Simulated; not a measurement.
# PtC (model cell, started as zinc blende): phonon inputs changed

Aim: a phonon run on PtC (model cell, started as zinc blende) at the usual settings, then tests of other inputs against it.

Method: DFT PBE, scalar-relativistic, plane waves, PAW.

The structure was built from a prototype and need not be the compound's stable phase.

## (1) The structure

Symmetry: F-43m, No. 216, cubic system. Conventional cell: a = 4.718 Å, b = 4.718 Å, c = 4.718 Å, α = 90.00°, β = 90.00°, γ = 90.00°. Nearest to Pt lie 4 C at 2.04 Å. Nearest to C lie 4 Pt at 2.04 Å. Farther neighbours are not listed.

## (2) Linear response at the zone centre

The cell comes from relaxations at this level that are not shown. The zone centre comes first: it holds the modes that light can see, as far as symmetry allows. No field response is asked, since the mesh shows no gap.

The input, input.yaml:

```yaml
crystal:
  lattice:
    - [0.0, 2.3587990055, 2.3587990055]
    - [2.3587990055, 0.0, 2.3587990055]
    - [2.3587990055, 2.3587990055, 0.0]
  atoms:
    - { symbol: Pt, position: [0.0, 0.0, 0.0] }
    - { symbol: C, position: [0.25, 0.25, 0.25] }
kpoints:
  mp_grid: { grid: [16, 16, 16] }
hamiltonian:
  xc: pbe
scf:
  occupations: { method: methfessel_paxton, width: 0.15 }
output:
  eigenvalues: true
phonons:
  method: dfpt
```

Run with:

```console
> dft run input.yaml --threads 4 --pin off --max-ram 7168MiB --backend cpu --events-out ev --progress --plain --runs-dir out
```

Numbers of over 12 decimals in the logs are rounded to 6 here.

The log of the run:

```text
zone centre: on kpoints.mp_grid the ground state, and the responses unless they are solved on pairs of k-points, stand on 349 of the mesh's 4096 k-points, reduced under 8 symmetry operations, with k and −k counted as one. Each operation leaves every solved displacement unchanged or reverses it
Engine: dft, aarch64-unknown-linux-gnu
Pseudopotentials: kind: paw
Pseudopotential: Pt, paw, valence charge 18, recommended cutoff 420 eV (normal), Pt.paw
Pseudopotential: C, paw, valence charge 4, recommended cutoff 420 eV (normal), C.paw
Functional definition: PBE
  parameter kappa = 0.804
  parameter beta = 0.066725
  exchange = pbe_x(kappa = kappa, mu = beta*pi^2/3)
  correlation = pbe_c(beta = beta)
Crystal: 2 atoms, lattice volume = 26.248 Å³
Basis set: ecut = 420 eV, 531 PW (Γ), exchange–correlation on 48×48×48 points (8 copies of the dense FFT grid, shifted against one another)
Bands: 15, of which v1, the nominal top of the filled ones, is band 11 counted from 1 (10 counted from 0)
Symmetry: 24 space group operations
k-points: 349 of 4096 (irreducible under 8 space group operations, time reversal used)
Non-local potential: Pt, projectors of the file, l = 0: 3, l = 1: 2, l = 2: 2, l = 3: 1
Non-local potential: C, projectors of the file, l = 0: 2, l = 1: 2, l = 2: 1
PAW form: soft (Blöchl's): semilocal exchange-correlation on the pseudo side does not see the compensation charge
PAW one-centre angular grid: Pt, 590 points (default); XC on 64 Gauss nodes
PAW one-centre angular grid: C, 110 points (default); XC on 64 Gauss nodes
Initial density: superposition of atomic densities (neutral atoms: chi_scale 0, normalization atom), corrected by the library's trained network
Initial wavefunctions: pseudopotential atomic-orbital guess
Functional: x = pbe(κ = 0.804, μ = 0.219515), c = pbe(β = 0.066725)
SCF iter   1: F=—  HF=-12772.189864 eV  |F-HF|=—  |Δ(HF+E_count)|=         —  Δρ=7.64e-3  dr2=1.71e-2  ethr=1.77e-3  ⟨swp⟩=4.8  Hψ=23936  notcnv=0
preconditioner: auto → none  [metal: Δε(μ)=0.026 eV  Ē_g=11.027 eV  σ=0.150 eV  W_gap=0.15  n_scr=8 (ndim 8)  ℏωp=27.1 eV  f_vac=0.006  D(μ)=0.81/eV (n_scr^D=8)  sad-step TF]
SCF iter   2: F=—  HF=-12772.188323 eV  |F-HF|=—  |Δ(HF+E_count)|=   1.54e-3  S|Δr|=    0.00e0  Δρ=4.50e-3  dr2=6.31e-3  ethr=7.78e-5  ⟨swp⟩=1.1  Hψ=8319  notcnv=0
SCF iter   3: F=—  HF=-12772.187256 eV  |F-HF|=—  |Δ(HF+E_count)|=   1.07e-3  S|Δr|=    0.00e0  Δρ=4.63e-4  dr2=7.01e-5  ethr=2.87e-5  ⟨swp⟩=2.7  Hψ=7482  notcnv=0
SCF iter   4: F=—  HF=-12772.187251 eV  |F-HF|=—  |Δ(HF+E_count)|=   4.85e-6  S|Δr|=    0.00e0  Δρ=7.00e-5  dr2=5.85e-7  ethr=3.19e-7  ⟨swp⟩=2.0  Hψ=7275  notcnv=0
SCF iter   5: F=—  HF=-12772.187252 eV  |F-HF|=—  |Δ(HF+E_count)|=   6.81e-7  S|Δr|=    0.00e0  Δρ=8.89e-6  dr2=7.57e-9  ethr=2.66e-9  ⟨swp⟩=2.1  Hψ=7842  notcnv=0
SCF iter   6: F=—  HF=-12772.187252 eV  |F-HF|=—  |Δ(HF+E_count)|=   9.04e-9  S|Δr|=    0.00e0  Δρ=1.08e-6  dr2=1.35e-10  ethr=3.44e-11  ⟨swp⟩=2.1  Hψ=7957  notcnv=0
SCF iter   7: F=-12772.187252 eV  HF=-12772.187252 eV  |F-HF|=3.64e-12  |Δ(HF+E_count)|=  2.49e-10  S|Δr|=    0.00e0  Δρ=1.27e-7  dr2=2.45e-12  ethr=1.00e-12  ⟨swp⟩=6.6  Hψ=23802  notcnv=0
SCF 1 converged in 7 iterations: F = -12772.187252 eV  dr2 = 2.45e-12
  greatest PAW one-centre occupation: 1.000 electrons in one spin orbital (limit 2), on the Pt atom at site 0 (counted from 0), in its partial waves of l = 0
DFPT response loops at Γ: preconditioner auto → Kerker (q_TF=auto, 2.649 Å⁻¹) (partly filled bands, converged f_vac=0.003); β = 1.00, the filter's whole step (`scf.mixing.beta` (0.50) is not read by the response loops under this deck's `scf.mixing.preconditioner`; to damp them name `kerker` or `kerker_dos`, under which they read `scf.mixing.beta`, and type it under 1.00, their step now; both keys bind the ground state too); Broyden in place of MSR1
SCF converged after 7 iterations
Stability not checked: this state was not tested for a lower state beside it, because cold or Methfessel-Paxton smearing, or corrected tetrahedra, fill the levels in a way that the test cannot read (fill_not_monotonic; see scf.lower_state_search)
Free energy (F): -12772.187252 eV
Harris-Foulkes:  -12772.187252 eV  (|F-HF|=3.64e-12)
Internal energy: -12772.187478 eV  (E = F + TS)
E sigma→0 (E₀):  -12772.187308 eV
Entropy (-TS):   0.000226 eV (0.113 meV/atom)
Fermi energy:    16.306223 eV
--- Per-component energies (eV) ---
  E_band       = -248.758408
  E_kinetic    = 721.137118
  E_local      = -2064.991827  (includes V_loc(G=0)·N_el)
  E_nonlocal   = 225.403343
  E_hartree    = 762.528387
  E_xc         = -308.690966
  E_vxc        = -360.855149  (∫ρ·V_xc dr)
  E_paw        = -9552.270643  (= ΣΔE_a)
  E_vpaw       = -294.508940  (= ΣTr[D̂ρ^β])
  E_aug_tail   = 0.000200  (compensation charges beyond the density's cutoff)
  E_ewald      = -2555.303091
  E_smearing   = 0.000226  (= −TS)
  E_closure    = -0.000000  (closes the sum)
  Σ components = -12772.187252   (vs F -12772.187252, Δ=0.00e0)
--- Band table (eV; the first three rows and the last of 349) ---
  k-point 0: bands = [... 7 lower, 9.0109, 12.3973, 12.3973, 19.0870, 20.9040, 20.9040, 20.9040, 28.6116]
  k-point 1: bands = [... 7 lower, 9.0427, 12.3828, 12.3828, 19.2039, 20.7377, 20.8566, 20.8566, 28.0876]
  k-point 2: bands = [... 7 lower, 9.1312, 12.3511, 12.3511, 19.3789, 20.3990, 20.7046, 20.7046, 27.0173]
  k-point 348: bands = [... 7 lower, 10.7817, 12.4651, 13.3792, 13.7303, 15.4283, 17.4276, 25.6699, 26.4187]
--- Phonons (Γ-DFPT): 2 representative perturbations + reference, on 349 of 4096 k-points (Σ response iterations 7) ---
  k mesh reduced under 8 symmetry operations, with k and −k counted as one. Each operation leaves every solved displacement unchanged or reverses it
  ASR residual: 6.874e-5 → 0.000e0 eV/Å²; symmetrization residual: 1.234e-7 eV/Å²
  ASR residual per site (eV/Å²): 6.87e-5 2.84e-5
  Γ frequencies (cm⁻¹): 0.00 0.00 0.00 536.64 536.64 536.64
  non-analytic LO–TO correction: not included (Born effective charges unavailable; polar crystals: no LO–TO splitting at Γ)
```

The job ended after 15 s (4 threads of Arm Neoverse V1, shared host; peak memory 0.64 GiB; 43 s of CPU time).

Numbers from this step:

```yaml
volume_per_atom: 13.12 Å³
gap_on_the_k_mesh: 0 eV
sum_rule_residual_before_enforcement: 6.87e-5 eV/Å²
point_group: -43m
highest_optical_mode_at_the_zone_centre_no_lo_to_term: 536.6 cm⁻¹
lowest_optical_zone_centre_mode: 536.6 cm⁻¹
```

Patterns of degenerate modes are one choice out of their space. Modes at Γ, with each element's share of the kinetic energy:

```csv
mode,frequency (cm⁻¹),symmetry,Pt %,C %
1,0.0,acoustic,94,6
2,0.0,acoustic,94,6
3,0.0,acoustic,94,6
4,536.6,T2,6,94
5,536.6,T2,6,94
6,536.6,T2,6,94
```

Displacements in mode 6 (536.6 cm⁻¹), the largest set to 1:
```
Pt1  0.00  0.00 -0.06
C2   0.00  0.00  1.00
```

Before it was imposed, the acoustic sum rule was missed by 6.9e-5 eV/Å². Small misses are needed for a sound result but don't prove that mesh and cutoff are converged. The lowest optical mode is real, 537 cm⁻¹.

## (3) The dispersion

Stability and thermal properties need the whole zone. Linear response on a 4×4×4 q mesh gives force constants as far as a supercell of that size would.

input.yaml, as its differences from that of step 2:

```diff
@@ -18 +18,8 @@
   method: dfpt
+  qmesh: [4, 4, 4]
+  temperatures: { t_max: 1000, t_step: 50 }
+  qpath:
+    path:
+      - [[0.0, 0.0, 0.0], [-0.5, -0.5, 0.0], [-0.375, -0.375, 0.25]]
+      - [[-0.375, 0.0, 0.375], [0.0, 0.0, 0.0], [0.0, 0.0, 0.5], [-0.5, -0.25, 0.25], [-0.5, -0.5, 0.0]]
+    npoints: 10
```

The log of the run:

```text
Warning: phonons: the dynamical matrix that this run interpolates holds no multipole term above the dipole-dipole one, and a site of this crystal is no centre of inversion, so its interpolated transverse optical and acoustic branches and sound speeds can stay off near Gamma, and the density of states and the thermodynamics with them. What a run solves at a wave vector of phonons.qpoints, Gamma apart, where the deck admits one, is free of this, and under fd what a larger phonons.supercell samples
[...]
Crystal: 2 atoms, lattice volume = 26.248 Å³
Basis set: ecut = 420 eV, 531 PW (Γ), exchange–correlation on 48×48×48 points (8 copies of the dense FFT grid, shifted against one another)
Bands: 15, of which v1, the nominal top of the filled ones, is band 11 counted from 1 (10 counted from 0)
Symmetry: 24 space group operations
k-points: 145 of 4096 (time reversal used)
[...]
SCF iter   1: F=—  HF=-12772.189886 eV  |F-HF|=—  |Δ(HF+E_count)|=         —  Δρ=7.64e-3  dr2=1.71e-2  ethr=1.77e-3  ⟨swp⟩=4.8  Hψ=9970  notcnv=0
[...]
SCF iter   7: F=-12772.187252 eV  HF=-12772.187252 eV  |F-HF|=1.09e-11  |Δ(HF+E_count)|=  2.33e-10  S|Δr|=    0.00e0  Δρ=1.26e-7  dr2=2.41e-12  ethr=1.00e-12  ⟨swp⟩=6.6  Hψ=9848  notcnv=0
SCF 1 converged in 7 iterations: F = -12772.187252 eV  dr2 = 2.41e-12
[...]
iter 1 solved again at ethr=3.39e-8 eV; its pass at ethr=3.10e-3 eV (dr2=7.46e-6 eV) is discarded
SCF iter   1: F=—  HF=-12772.187253 eV  |F-HF|=—  |Δ(HF+E_count)|=         —  Δρ=5.62e-7  dr2=8.69e-11  ethr=3.39e-8  ⟨swp⟩=3.0  Hψ=16186  notcnv=0
eigensolver tolerance schedule: the retry pair's looser diagonalisation over-reported the residual by 85912.95 of it (diagonalisation noise at 15.74 of the residual, at the tolerance the schedule requests for it); recorded, not acted on — ethr = c·dr2/N_el stays at c = 1.0e-1
[...]
SCF iter   2: F=—  HF=-12772.187252 eV  |F-HF|=—  |Δ(HF+E_count)|=   1.50e-6  S|Δr|=    0.00e0  Δρ=3.40e-7  dr2=3.20e-11  ethr=1.00e-12  ⟨swp⟩=3.1  Hψ=4881  notcnv=0
[...]
SCF iter   4: F=-12772.187252 eV  HF=-12772.187252 eV  |F-HF|=1.82e-12  |Δ(HF+E_count)|=  1.27e-11  S|Δr|=    0.00e0  Δρ=9.23e-9  dr2=1.02e-14  ethr=1.00e-12  ⟨swp⟩=2.8  Hψ=4987  notcnv=0
SCF 2 converged in 4 iterations: F = -12772.187252 eV  dr2 = 1.02e-14
phonons: the bands overlap, so this run is a metal and interpolates without the dipole-dipole term. If the crystal is really an insulator or semiconductor, its LO-TO splitting is missing
NSCF: frozen V_eff on 145 k-points
[...]
DFPT response loops at q = (0, 0, 0) (fractional): preconditioner auto → Kerker (q_TF=auto, 2.649 Å⁻¹) (partly filled bands, converged f_vac=0.003); β = 1.00, the filter's whole step (`scf.mixing.beta` (0.50) is not read by the response loops under this deck's `scf.mixing.preconditioner`; to damp them name `kerker` or `kerker_dos`, under which they read `scf.mixing.beta`, and type it under 1.00, their step now; both keys bind the ground state too); Broyden in place of MSR1
[...]
SCF converged after 7 iterations
[...]
Free energy (F): -12772.187252 eV
[...]
Internal energy: -12772.187478 eV  (E = F + TS)
E sigma→0 (E₀):  -12772.187308 eV
Entropy (-TS):   0.000226 eV (0.113 meV/atom)
Fermi energy:    16.306223 eV
[...]
--- Band table (eV; the first three rows and the last of 145) ---
  k-point 0: bands = [... 7 lower, 9.0109, 12.3973, 12.3973, 19.0870, 20.9040, 20.9040, 20.9040, 28.6116]
  k-point 1: bands = [... 7 lower, 9.0427, 12.3828, 12.3828, 19.2039, 20.7377, 20.8566, 20.8566, 28.0876]
  k-point 2: bands = [... 7 lower, 9.1312, 12.3511, 12.3511, 19.3789, 20.3990, 20.7046, 20.7046, 27.0173]
  k-point 144: bands = [... 7 lower, 10.7817, 12.4651, 13.3792, 13.7303, 15.4283, 17.4276, 25.6699, 26.4187]
--- Phonons (Γ-DFPT): 2 representative perturbations + reference (Σ response iterations 7) ---
  ASR residual: 6.584e-5 → 0.000e0 eV/Å²; symmetrization residual: 9.233e-7 eV/Å²
  ASR residual per site (eV/Å²): 6.58e-5 2.99e-5
  Γ frequencies (cm⁻¹): 0.00 0.00 0.00 536.64 536.64 536.64
--- Phonons (arbitrary-q DFPT): 8 irreducible q on the 4×4×4 mesh ---
  q = [0.0000, 0.0000, 0.0000] (star 1, of the zone-centre solve; hermiticity 1.54e-7, symmetrization 2.44e-13): -0.00 0.00 0.00 536.64 536.64 536.64
  q = [0.0000, 0.0000, 0.2500] (star 8, 2 solved perturbations on 2176 of 4096 k-point pairs; hermiticity 9.93e-8, symmetrization 1.20e-13): 43.99 43.99 108.93 523.67 523.67 571.66
[...]
q = [0.0000, 0.2500, 0.2500] (star 6, 4 solved perturbations in 3616 linear systems a pass and spin channel, the states on 1160 of 4096 k-point pairs; hermiticity 3.74e-7, symmetrization 6.28e-14): 53.77 53.77 124.30 535.32 535.32 567.63
[...]
sum rule: each row above includes the acoustic sum rule's correction from the zone centre's row sums; it moved no ω² by more than (0.82 cm⁻¹)²
  mesh force constants: q→R imaginary residual 2.04e-18; ASR residual 6.584e-5 → 0.000e0 eV/Å²; symmetrization residual 5.329e-15 eV/Å²
  interpolated dispersion: 62 rows × 6 modes
  density of states and harmonic sums: on the 24×24×24 q-mesh, interpolated from the force constants of a 4×4×4 supercell (no non-analytic term)
  largest difference from the sums on the solved wave vectors: F 1.34e-2 eV, S 1.74e-5 and C_V 4.02e-6 eV/K
  zero-point energy: 0.112899 eV/cell   skipped modes (ω ≤ 0): 3   left out of the sums: 3.62e-5 of the cell's modes: C_V's classical limit lies that fraction below 3 k_B per atom; for a crystal, a wire or a layer, F and S can be off by more, and a phonons.interpolated_qmesh denser along its periods is the remedy for the sampling
```

Wall time 8 min (4 threads); peak memory 3.6 GiB.

This step gave:

| Quantity | Value |
| --- | --- |
| sum-rule residual before enforcement | 6.58e-5 eV/Å² |
| lowest frequency on the path | 0 cm⁻¹ |
| highest frequency on the path or at a solved wavevector | 611.9 cm⁻¹ |
| mean frequency | 303.5 cm⁻¹ |
| Debye temperature (second moment) | 702 K |
| logarithmic mean frequency | 198 cm⁻¹ |
| lowest mode on the q mesh (acoustic modes at Γ apart) | 43.38 cm⁻¹ |
| zero-point energy per atom | 56.45 meV |
| heat capacity at 300 K | 19.83 J/(mol atoms K) |
| vibrational entropy at 300 K | 29.19 J/(mol atoms K) |
| edges of the widest gap between branches, on path and mesh | 140, 438.1 cm⁻¹ |

Frequencies (cm⁻¹) solved at each irreducible wavevector; negative means imaginary. Frequencies by wavevector, by row:

```csv
q in reciprocal lattice units,star,mode 1,mode 2,mode 3,mode 4,mode 5,mode 6
0 0 0,1,0,0,0,536.6,536.6,536.6
0 0 0.25,8,44,44,108.9,523.7,523.7,571.7
0 0 -0.5,4,71.3,71.3,124.5,506.8,506.8,546.8
0 0.25 0.25,6,53.8,53.8,124.3,535.3,535.3,567.6
0 0.25 -0.5,24,54.9,71,131.2,476,500.1,578.9
0 0.25 -0.25,12,56,69.4,132.4,492.2,508.1,585.5
0 -0.5 -0.5,3,43.4,43.4,122.1,438.1,438.1,611.9
0.25 -0.5 -0.25,6,50.6,92.5,140,478.9,506.3,582.9
```

Symmetry leaves 8 wavevectors to solve. The lowest mode among them, the acoustic zeros apart, lies at q = (0, -0.5, -0.5) and is real, 43.4 cm⁻¹.

## (4) Test: a larger cell

The change under test: a larger cell. A larger cell should soften most modes. Against the base run the input also has a 2×2×2 q mesh and a cap on SCF iterations.

input.yaml, as its differences from that of step 3:

```diff
@@ -2,5 +2,5 @@
   lattice:
-    - [0.0, 2.3587990055, 2.3587990055]
-    - [2.3587990055, 0.0, 2.3587990055]
-    - [2.3587990055, 2.3587990055, 0.0]
+    - [0.0, 2.5003269458, 2.5003269458]
+    - [2.5003269458, 0.0, 2.5003269458]
+    - [2.5003269458, 2.5003269458, 0.0]
   atoms:
@@ -14,2 +14,3 @@
   occupations: { method: methfessel_paxton, width: 0.15 }
+  max_iter: 70
 output:
@@ -18,3 +19,3 @@
   method: dfpt
-  qmesh: [4, 4, 4]
+  qmesh: [2, 2, 2]
   temperatures: { t_max: 1000, t_step: 50 }
```

The log of the run:

```text
[...]
Crystal: 2 atoms, lattice volume = 31.262 Å³
Basis set: ecut = 420 eV, 609 PW (Γ), exchange–correlation on 48×48×48 points (8 copies of the dense FFT grid, shifted against one another)
Bands: 15, of which v1, the nominal top of the filled ones, is band 11 counted from 1 (10 counted from 0)
Symmetry: 24 space group operations
k-points: 145 of 4096 (time reversal used)
[...]
SCF iter   1: F=—  HF=-12771.723590 eV  |F-HF|=—  |Δ(HF+E_count)|=         —  Δρ=5.26e-3  dr2=9.85e-3  ethr=1.77e-3  ⟨swp⟩=4.5  Hψ=9789  notcnv=0
[...]
SCF iter   7: F=-12771.723491 eV  HF=-12771.723491 eV  |F-HF|=0.00e0  |Δ(HF+E_count)|=  2.91e-11  S|Δr|=    0.00e0  Δρ=7.47e-8  dr2=8.35e-13  ethr=1.00e-12  ⟨swp⟩=5.4  Hψ=10933  notcnv=0
SCF 1 converged in 7 iterations: F = -12771.723491 eV  dr2 = 8.35e-13
[...]
SCF iter   5: F=-12771.723491 eV  HF=-12771.723491 eV  |F-HF|=0.00e0  |Δ(HF+E_count)|=    0.00e0  S|Δr|=    0.00e0  Δρ=1.96e-8  dr2=1.48e-13  ethr=1.00e-12  ⟨swp⟩=1.0  Hψ=4930  notcnv=0
SCF 2 converged in 5 iterations: F = -12771.723491 eV  dr2 = 1.48e-13
[...]
SCF converged after 7 iterations
[...]
Free energy (F): -12771.723491 eV
[...]
Internal energy: -12771.723208 eV  (E = F + TS)
E sigma→0 (E₀):  -12771.723420 eV
Entropy (-TS):   -0.000283 eV (-0.141 meV/atom)
Fermi energy:    12.556710 eV
[...]
--- Band table (eV; the first three rows and the last of 145) ---
  k-point 0: bands = [... 7 lower, 6.7119, 9.4251, 9.4251, 15.0155, 16.4619, 16.4619, 16.4619, 24.0717]
  k-point 1: bands = [... 7 lower, 6.7370, 9.4156, 9.4156, 15.0795, 16.3557, 16.4146, 16.4146, 23.6414]
  k-point 2: bands = [... 7 lower, 6.8068, 9.3950, 9.3950, 15.0792, 16.2161, 16.2718, 16.2718, 22.7568]
  k-point 144: bands = [... 7 lower, 8.1563, 9.4344, 10.3841, 10.4931, 11.6222, 13.4992, 21.1457, 21.2225]
[...]
ASR residual: 8.298e-6 → 0.000e0 eV/Å²; symmetrization residual: 1.404e-6 eV/Å²
  ASR residual per site (eV/Å²): 6.68e-6 8.30e-6
  Γ frequencies (cm⁻¹): 0.00 0.00 0.00 335.56 335.56 335.56
--- Phonons (arbitrary-q DFPT): 3 irreducible q on the 2×2×2 mesh ---
[...]
interpolated dispersion: 62 rows × 6 modes
[...]
```

Run time: 3.1 min. Hardware: 4 threads; peak memory 1.4 GiB; 3.8 min of CPU time.

The run finished. A setting was moved off its sound value on purpose, so it serves as a test and not as the result.

The fault put into the input: a cell 6 % too long on each side.

[end of part 1 of 2]

[Logs are printed without paths, hosts, clocks, repeated set-up lines and the standing remarks that a program may print on its own settings, such as how far it seeks lower states.]

[Hosts, paths, dates, database ids (printed as entryN), source tags and the programs' standing remarks are cut or masked in the printed files.]
